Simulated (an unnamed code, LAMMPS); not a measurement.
# Molecular dynamics of glassy 54P2O5-23K2O-23MgO (mol %) (64 atoms), part 3 of 3

Aim: follow glassy 54P2O5-23K2O-23MgO (mol %) (64 atoms) for a short time with forces from DFT, then look at structure and electrons in the last frame.

unnamed code; Kohn-Sham DFT, PBE, PAW (set soft_2), plane waves.

The cell: 14 P, 6 K, 3 Mg and 41 O. The quench rate of 6 K/ps is many orders above laboratory rates. The network of bonds at the start is that of the classical potential that made the cell. Only the Γ point is sampled, in a cell whose shortest periodic width is 10 Å.

So far, density (g/cm³): step 4 (local order late in the run) 2.51.

**5. Single point at the last frame (continued)**

Electrostatic potential energy in the ac plane at fractional y = 0.499, with atoms of P and K and Mg and O within 0.2 Å of it. With pseudopotentials it is smooth inside the atoms' cores, unlike the true potential.

Values in eV, 13 rows by 16 columns, each cell a mean:
```
-17 -19  -6   6   9  10  10   9   7 -18 -37  -4   9  10 -10 -39
  7   7   7   8   9   9   9   9   6 -12 -32 -14   6  10   8   3
  8   9   9   9   9   8   8   8   4 -23 -45 -28   3   8   7   7
 -1   8  10   9   7   2   1   5   3   0  -8   0   7   4 -12 -18
-12   7  10   8   1 -28 -38  -6   6   8   8   9   8   0 -33 -40
  3   8   9   9   2 -21 -29  -4   6   8   8   9   8   6  -6 -11
  8 -12 -20   6   8   5  -2  -7   5   5   3   3   5   9   8   8
  3 -23 -27   5  10   8 -21 -40  -5  -1 -10  -1   6   9   9   8
 -5 -21  -6   6   9   6  -5 -12   2   2  -2   3   8   9   9   7
 -5 -24  -3   7   8   3 -11 -12   2   6   7   9  10  10  10   8
-13 -41 -10   8   9   6 -14 -16   3   5   8  10  10  10  10   8
-11 -31 -12   5   9   9  -3  -6   1  -2   4   9  10  10  10   6
-34 -47 -32   2   9  10  10   8   3  -9 -18   4  10  10   3 -15
```
Columns run along a (9.7 Å; values clipped at the 3rd and 97th percentile), rows up along c (9.7 Å). Atoms in or near the plane, at fractional coordinates: P at (0.08, 0.03), K at (0.94, 0.65), Mg at (0.38, 0.61), O at (0.45, 0.42), O at (0.95, 0.96), O at (0.64, 0.97), O at (0.08, 0.20).

Valence density in the ac plane at fractional y = 0.499, with atoms of P and K and Mg and O within 0.2 Å of it. It is the smooth field of the valence electrons, not physical close to the nuclei.

Ten steps, logarithmic in the rise over the least value, from '_' (0 e/Å³) to '@' (17 e/Å³), each cell a mean:
```
**==--::::::..______________..==####**==..____::++####
++--::......________________..--++**++--..____::==****
::..________________________..::======::..____..::----
____________________________..::--::::--::..______....
__________________________..::----::------..__________
..______________________..::--------------........::::
--..______....________....::----::::::::::....::==++++
==::____________..--++--..::::::........____..==******
++::____________--%%@@##::......____________..==******
--..____________--%%@@##::__________________..--++**++
......::....____..==++--..__________....::......::--::
..::==++==::..____..::::--::..______::----::..________
..--**##**==..____..--++**==::..__..::----::..________
..--**##**==..____::==####**--....::::::::::..________
..--==++==::..____::==**##**--....--::....____________
..::------..______..--==++==::........________________
::------::..______..::----::....______________________
--++++==::..______..::----::............____________..
==####**==..______..--====--............____________..
==**##**--..______::==**++==::..........____________..
--++++==::..______::==**++==::........______________..
::------::..______..--====--::::::....____________....
--::..::::....______........::::------..________..----
++--..::--::..______________::--****++--..____..==****
```
Columns run along a (9.7 Å), rows up along c (9.7 Å). Atoms in or near the plane, at fractional coordinates: P at (0.08, 0.03), K at (0.94, 0.65), Mg at (0.38, 0.61), O at (0.45, 0.42), O at (0.95, 0.96), O at (0.64, 0.97), O at (0.08, 0.20).

Mean Löwdin charges: K +0.84, Mg +1.64, O -0.83, P +2.14 e (they miss 1.5 % of the electrons, so they add up to more than the cell's charge).

Local excerpt of 15 atoms (numbers count through the whole input) about O39, whose charge lies farthest from its element's mean; x, y, z are measured from there.

```
atom      x      y      z  distance (Å)  bonds  Löwdin charge (e)     Fx     Fy  Fz (eV/Å)
 O39   0.00   0.00   0.00          0.00      3              -1.01   0.40   0.22      -1.59
 P13  -0.16   0.78  -1.42          1.62      4               2.11  -0.24  -0.60       0.93
Mg21  -0.67   0.15   1.92          2.04      5               1.64  -0.82   0.70      -0.36
Mg22   1.94  -0.71  -0.18          2.07      4               1.64  -0.22   0.23      -0.24
 O50   1.12   1.47  -1.75          2.54      2              -0.99   0.80  -0.43       0.53
 O37  -0.17  -0.45  -2.58          2.62      2              -0.74   0.35   0.55      -0.12
 O56  -1.33   1.69  -1.55          2.65      3              -0.88  -0.81  -0.31       0.26
 O30  -0.55   2.43   1.36          2.84      3              -0.86   0.40  -0.72       0.20
 O26  -2.13  -1.69  -1.03          2.91      2              -0.70  -1.15  -0.13       0.33
 O59  -1.37  -1.68   2.19          3.08      2              -0.94  -0.50  -0.15       0.95
 O61   2.91   0.79   0.68          3.09      3              -0.98  -0.14  -0.87      -0.46
 O40  -3.12   0.22   0.34          3.15      3              -0.83   0.40   0.65       0.62
 O64   2.25  -1.07  -2.08          3.25      3              -0.96   0.47   0.20      -0.17
 O31   0.86   0.80   3.05          3.26      2              -0.91  -0.29  -0.92       0.41
 O38   1.51  -2.98  -0.06          3.34      3              -0.89   0.72  -0.34      -0.05
```

The column of bonds counts only the pairs O-P within 2.11 Å, O-K within 3.15 Å, O-Mg within 2.68 Å; other neighbours, such as metal atoms beside each other in a compound, aren't counted, and periodic images can show an atom twice.

**6. What came out**

| Quantity | Value |
| --- | --- |
| mean temperature, second half | 427.2 K |
| temperature swing, second half | 53.77 K |
| slope of the conserved energy against time, by least squares | -0.2924 meV/atom/ps |
| free energy per atom | -763.6844 eV/atom |
| pressure | 1.221 GPa |
| r.m.s. force component | 0.7999 eV/Å |
| gap (highest filled to lowest empty level) | 3.476 eV |
| wall time of the 2 DFT runs | 14 min |

What this shows: Over the second half of 417 fs the temperature averages 427 K, falling from about 502 to 373 K (means over the first and last quarter of that half). The conserved energy stays within 0.21 meV/atom, peak to peak. The run spans 0.42 ps, too short for its means to be equilibrium values. 37 % of the oxygens bridge two formers (P) and 63 % are non-bridging. The highest filled and lowest empty levels differ by 3.48 eV (at Γ alone); a semilocal functional tends to put such gaps too low. In a disordered cell it changes from sample to sample, and tail or defect levels can set it.

What to keep in mind: The pressure of a single frame lacks the kinetic term, about 0.41 GPa here.

Measured cost of this study's runs, whether or not they are used above (K6Mg3P14O41, 64 atoms), on shared hosts:

| program | run | level | k-mesh | cutoff | hardware | wall time |
| --- | --- | --- | --- | --- | --- | --- |
| unnamed code | dynamics of 417 steps | PBE | 1×1×1 | 420 eV | 4 threads of Intel Xeon Platinum 8488C (Sapphire Rapids) | 14 min |
| unnamed code | SCF and DOS | PBE | 1×1×1 | 420 eV | 4 threads of Intel Xeon Platinum 8488C (Sapphire Rapids) | 6 s |

[Logs are printed without paths, hosts, clocks, repeated set-up lines and the standing remarks that a program may print on its own settings, such as how far it seeks lower states.]

[Hosts, paths, dates, database ids (printed as entryN), source tags and the programs' standing remarks are cut or masked in the printed files.]
